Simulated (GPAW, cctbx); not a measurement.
# Bonding in Cs4BiRh as X-rays see it

Aim: compute the bonding part of the density of Cs4BiRh, find which reflections carry it, and see how it biases an ordinary refinement.

The cell comes from substitution in a known structure type and wasn't matched to any measured phase. All numbers below are calculated.

**1. Find the equilibrium geometry**

The density hangs on the geometry, so cell and atoms are relaxed first, with the symmetry held. The cutoff is set higher than for the density because stress converges slowly with plane waves.

Settings: GPAW 26.7.0, PBE, 570 eV, 3×3×3 k-points, Fermi–Dirac width 0.1 eV, BFGS to 0.03 eV/Å.

```text
cell
1.0
     0.000000000    5.634000000    5.634000000
     5.634000000    0.000000000    5.634000000
     5.634000000    5.634000000    0.000000000
Bi Cs Rh
1 4 1
Direct
0.000000000 0.000000000 0.000000000
0.623900000 0.623900000 0.623900000
0.128300000 0.623900000 0.623900000
0.623900000 0.128300000 0.623900000
0.623900000 0.623900000 0.128300000
0.250000000 0.250000000 0.250000000
```

```console
$ OMP_NUM_THREADS=1 mpirun -n 4 gpaw python run.py > gpaw.log
```

```text
BFGS:    0      -10.814237        0.378623
BFGS:    1      -10.820773        0.374821
BFGS:    2      -10.972236        0.288805
BFGS:    3      -11.058033        0.236986
BFGS:    4      -11.074876        0.354202
BFGS:    5      -11.082369        0.326592
BFGS:    6      -11.129530        0.030285
BFGS:    7      -11.130175        0.004655
cell  7.3505 7.3505 7.3505  60.00 60.00 60.00
volume 280.830 A^3, largest force 0.003 eV/A, largest stress 0.01 GPa
```

The cell moved far, while the k-mesh and basis were chosen for the start, so the final shape may be somewhat biased.

After 7 steps the volume has changed by -21.5 % and the energy by -0.316 eV; the largest stress left is 0.01 GPa. It took 1.9 min on 4 cores of Arm Neoverse V2 (shared host), peak memory 1.5 GiB.

Relaxed structure: F-43m (no. 216), a = 10.3952 Å, b = 10.3952 Å, c = 10.3952 Å, α = 90.00°, β = 90.00°, γ = 90.00°.

```
atom  mult.       x       y       z
 Bi1      4       0       0       0
 Cs1     16  0.1248  0.8752  0.6248
 Rh1      4     1/4     1/4     3/4
```

**2. Density and charge transfer**

X-rays see the whole electron density, so the PAW density is rebuilt with its core regions. Subtracting spherical free atoms from the same code cancels the cores and leaves the deformation density Δρ, the part due to bonding.

Settings: PBE, 450 eV, 4×4×4 k-points, Fermi–Dirac width 0.1 eV; primitive cell of 6 atoms.

```console
$ OMP_NUM_THREADS=1 mpirun -n 4 gpaw python run.py > gpaw.log
```

```text
|iter:   1|       0s |  -15.788712 | -0.43 |       |
|iter:   2|       1s |  -14.208195 | -1.41 | -1.12 |
|iter:   3|       2s |  -11.960876 | -0.86 | -1.17 |
...
|iter:  12|      10s |  -10.929312c| -6.26 | -3.90 |
|iter:  13|      11s |  -10.929213c| -7.22 | -4.48c|
|iter:  14|      12s |  -10.929224c| -7.58c| -5.08c|
```

```text
grid (72, 72, 72)  electrons 348.000  moved by bonding 0.916 e
deformation density beyond 0.5 A of the nuclei: max 0.103, min -0.154 e/A^3
atom        x       y       z   Voronoi charge  moment
Bi1    0.0000  0.0000  0.0000     -0.374       0.00
Cs2    0.3752  0.8743  0.3752      0.176       0.00
Cs3    0.3752  0.3752  0.8743      0.176       0.00
Cs4    0.8743  0.3752  0.3752      0.176       0.00
Cs5    0.3752  0.3752  0.3752      0.176       0.00
Rh6    0.7500  0.7500  0.7500     -0.330       0.00
mean inner potential of superposed free atoms 14.475 V
total magnetic moment 0.000 muB
```

Deformation density in a plane through the shortest contact of the Cs atom at the origin, in 0.01 e/Å³ (clipped at ±99); x from -1.6 to 5.3 Å, y from 2.4 down to -2.4 Å:

```text
  1   0   0   0  -1  -1   0  -1  -1   0  -1  -1   0   0   0   1
  0   0   0  -1  -1  -1   0   1   1   0  -1  -1  -1   0   0   0
  0   0  -1  -1  -1  -1   0   0   0   0  -1  -1  -1  -1   0   0
 -1  -1  -1  -1  -1   0   0   0   0   0   0  -1  -1  -1  -1  -1
 -1  -1  -1  -1  -1   0   1   0   0   1   0  -1  -1  -1  -1  -1
 -1  -1  -1  -1  -1  -1   1   0   0   1  -1  -1  -1  -1  -1  -1
  0   0  -2   .   .  -2   0   0   0   0  -2   .   .  -2   0   0
  0   1  -1  -1  -1  -1  -1  -1  -1  -1  -1  -1  -1  -1   1   0
  0   1   0  -1  -1  -1  -1  -1  -1  -1  -1  -1  -1   0   1   0
  0   0   0  -1  -1  -1  -1  -1  -1  -1  -1  -1  -1   0   0   0
  0   0  -1  -1  -1  -1   0   0   0   0  -1  -1  -1  -1   0   0
  1   0  -1  -1  -1   0   0   0   0   0   0  -1  -1  -1   0   1
 -1   0  -1  -1   0   0   0   1   1   0   0   0  -1  -1   0  -1
```

Atoms in or within 0.15 Å of the plane: Cs (0.0, 0.0), Cs (3.7, 0.0) Å. Dots mark points within about 0.45 Å of a nucleus; large values next to them are atomic features.

Bi gains most (-0.37 e) and Cs loses most (+0.18 e), which isn't the order of electronegativity: valence and coordination count too, and Voronoi cells cut space at the midplane whatever the atoms' sizes. Along the shortest contact from the Cs atom at the map's origin, Cs–Cs at 3.67 Å, Δρ is 0.00 e/Å³ at the midpoint: little piles up between the atoms. Point values carry grid noise of about 0.01 e/Å³. The run needed 14 iterations, 18 s.

**3. Structure factors**

The Fourier components of Δρ, added to those of the free atoms, give the static X-ray structure factors; the Mott–Bethe relation turns them into the Fourier components V of the potential that fast electrons feel.

```text
static structure factors of the conventional cell: F in electrons, V (Mott-Bethe) in volts
   h  k  l      d  |F| table  |F| free   |F| DFT   change   |V| free  |V| DFT  change %
   1  1  1  6.0017   122.731   122.932   121.977   -0.954     1.582    1.825     15.3
   0  2  0  5.1976   149.134   148.939   148.813   -0.126     0.618    0.632      2.2
   0  2  2  3.6753   461.425   461.102   461.833    0.731     2.806    2.765     -1.4
   1  3  1  3.1343   697.040   696.878   696.225   -0.653     4.509    4.534      0.6
   2  2  2  3.0008   751.651   751.840   751.216   -0.624     5.210    5.232      0.4
   0  4  0  2.5988   280.979   281.640   282.159    0.520     2.380    2.365     -0.6
   1  3  3  2.3848   109.962   110.236   110.395    0.159     0.716    0.703     -1.8
   0  4  2  2.3244   133.070   133.185   132.977   -0.208     0.359    0.363      1.3
   2  4  2  2.1219   405.567   405.313   405.094   -0.220     1.960    1.964      0.2
   1  5  1  2.0006   614.644   614.794   614.668   -0.126     3.192    3.194      0.1
   3  3  3  2.0006   613.518   613.667   613.823    0.156     3.189    3.187     -0.1
   0  4  4  1.8376  1016.994  1017.409  1017.158   -0.251     5.161    5.165      0.1
   1  5  3  1.7571    98.451    98.606    98.612    0.006     0.503    0.505      0.3
   2  4  4  1.7325   129.859   129.884   129.984    0.100     0.302    0.301     -0.4
```

The largest X-ray change is -0.95 e on 111, 0.8 % of |F|. For electrons V goes as (Z − F)/g², so a change of F counts against Z − F, which is small at low angle and wherever the atoms' terms cancel: |V| of 111 moves by +15.3 % (1.58 to 1.82 V) against -0.8 % in |F|. The last three rows change by 0.25 e or less, against 0.95 e at the top: the effect is concentrated at low angle. The tabulated Hartree–Fock atoms differ from the free DFT atoms by up to 0.66 e, so the choice of reference atom matters too.

**4. Which functional?**

The same geometry is run with other functionals, to see whether the bonding signal is larger than the spread between approximations. Free atoms are LDA for LDA and PBE otherwise. Any other changed setting is in the row's label.

| run | ΔF 111 (e) | ΔF 022 (e) | ΔF 131 (e) | q(Bi) (e) | moved (e) | time |
| --- | --- | --- | --- | --- | --- | --- |
| PBE | -0.954 | +0.731 | -0.653 | -0.374 | 0.916 | 18 s |
| LDA | -0.967 | +0.698 | -0.690 | -0.350 | 0.889 | 18 s |
| revPBE | -0.966 | +0.794 | -0.582 | -0.398 | 0.957 | 20 s |

At the base's settings ΔF(111) spans -0.967 to -0.954 e, a spread of 1 % of the PBE value; over the three listed reflections the spread is at most 17 %, so sign and size hold across the functionals. Times are from shared hosts.

**5. What a spherical-atom refinement makes of it**

Routine crystallography fits spherical atoms. To see the bias, intensities are simulated from tabulated atoms plus the DFT change ΔF, so that bonding alone can misfit (12938 reflections of the full sphere, merged to the counts below, to 0.45 Å, 1 % proportional noise plus counting noise, assumed isotropic U as listed, Δρ smeared by the mean U) and refined with cctbx over different ranges.

| range | data | R1 | GooF | U Bi1 (true 0.0043) | U Cs1 (true 0.0051) | U Rh1 (true 0.0055) | largest shift (Å) | Δρ max, min (e/Å³) |
| --- | --- | --- | --- | --- | --- | --- | --- | --- |
| all data | 700 | 0.0028 | 0.97 | 0.0043 | 0.0051 | 0.0055 | 0.0000 | 0.27, -0.25 |
| low resolution, d > 0.84 | 132 | 0.0023 | 0.95 | 0.0043 | 0.0051 | 0.0055 | 0.0000 | 0.07, -0.10 |
| high order, d < 0.75 | 525 | 0.0031 | 0.97 | 0.0043 | 0.0051 | 0.0055 | 0.0000 | 0.24, -0.21 |
| occupancies free, d > 0.7 | 214 | 0.0023 | 0.96 | 0.0043 | 0.0051 | 0.0055 | 0.0000 | 0.12, -0.10 |

With all data GooF is 0.97, so at this noise the bonding hardly shows; the top residual peak lies 2.07 Å from Cs and 2.07 Å from Cs. No U is off by more than 3 s.u. at low resolution. With Bi1 held at 1 and the scale free, the other occupancies refine to Cs1 1.002(0.001) and Rh1 1.002(0.001), within three s.u. of full.

**6. Answer**

Bonding moves 0.92 e in the primitive cell of Cs4BiRh and changes the structure factors of the conventional cell in the table above by at most 0.95 e (111, 0.8 %). The shortest bond, Cs–Cs, has Δρ = 0.00 e/Å³ at its midpoint. At the base's settings ΔF(111) spans -0.967 to -0.954 e, a spread of 1 % of the PBE value; over the three listed reflections the spread is at most 17 %, so sign and size hold across the functionals. With all data GooF is 0.97, so at this noise the bonding hardly shows. Limits: static density, frozen cores, no spin–orbit coupling.

[Outputs are excerpts: Python notices, other lines and further rows are left out; steps that failed or that the build refused (PBEsol, TPSS) are not shown.]

[Logs are printed without paths, hosts, clocks, repeated set-up lines and the standing remarks that a program may print on its own settings, such as how far it seeks lower states.]
